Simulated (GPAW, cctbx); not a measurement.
## Reading charge transfer from structure factors

MnSnI3, Pm-3m (no. 221), a = 6.1197 Å, b = 6.1197 Å, c = 6.1197 Å, α = 90.00°, β = 90.00°, γ = 90.00°.

```csv
atom,mult.,x,y,z
I1,3,0,1/2,1/2
Sn1,1,1/2,1/2,1/2
Mn1,1,0,0,0
```

The structure was built from the perovskite structure type, with a starting volume within about 10 % of a database entry's, and then relaxed; it need not be the stable form.

Absolute values of the static structure factors of the conventional cell from DFT (PBE, GPAW) against free spherical atoms, in electrons:

```csv
hkl,d (Å),free atoms,crystal
010,6.120,74.40,74.66
011,4.327,19.38,19.03
111,3.533,116.18,116.33
020,3.060,197.15,197.26
021,2.737,65.29,65.24
121,2.498,16.86,17.03
022,2.164,177.73,177.73
122,2.040,59.92,59.72
030,2.040,59.92,59.76
031,1.935,15.11,15.28
```

**Question.** Which way does charge move, and which reflections show it best?

Project each element's phase sum on the total phase. At low angle |F| should rise if density moves to atoms that scatter in phase and fall if it moves to atoms that scatter against it.

| hkl | I in phase | Sn in phase | Mn in phase | change (e) | (%) |
| --- | --- | --- | --- | --- | --- |
| 010 | +1.0 | +1.0 | -1.0 | +0.26 | +0.4 |
| 011 | -1.0 | +1.0 | +1.0 | -0.35 | -1.8 |
| 111 | +3.0 | -1.0 | +1.0 | +0.15 | +0.1 |
| 020 | +3.0 | +1.0 | +1.0 | +0.11 | +0.1 |
| 021 | +1.0 | +1.0 | -1.0 | -0.04 | -0.1 |
| 121 | -1.0 | +1.0 | +1.0 | +0.17 | +1.0 |
| 022 | +3.0 | +1.0 | +1.0 | -0.01 | 0.0 |
| 122 | +1.0 | +1.0 | -1.0 | -0.19 | -0.3 |

Low-angle reflections that set elements apart and change by more than 0.05 e: 010, 011, 111, 121 and 122. The real-space density gives Voronoi charges I -0.22, Sn +0.17, Mn +0.50 e. The signs that these charges predict hold for 010, 011 and 111 and fail for 121 and 122, so the simple rule can't give the direction here. The reflections see the density near the nuclei and the atoms' change of size and shape; Voronoi cells count what crosses the midplanes.

Wall times of the underlying runs (MnSnI3), on shared hosts:

| program | run | level | atoms | k-mesh | cutoff | hardware | wall time |
| --- | --- | --- | --- | --- | --- | --- | --- |
| GPAW | relaxation | PBE, spin-polarised | 5 | 3×3×3 | 570 eV | 4 MPI ranks of Intel Xeon at 2.80GHz (Skylake/Cascade Lake) | 28 s |
| GPAW | SCF and density | PBE, spin-polarised | 5 | 3×3×3 | 450 eV | 4 MPI ranks of Intel Xeon at 2.80GHz (Skylake/Cascade Lake) | 22 s |
| cctbx | structure factors | – | – | – | – | 1 thread of Intel Xeon at 2.80GHz (Skylake/Cascade Lake) | 0.3 s |

Each time is that of one step. Some steps read the files of earlier runs, which need not all be listed here.

[Outputs are excerpts: Python notices, other lines and further rows are left out; steps that failed or that the build refused (PBEsol, TPSS) are not shown.]

[Logs are printed without paths, hosts, clocks, repeated set-up lines and the standing remarks that a program may print on its own settings, such as how far it seeks lower states.]
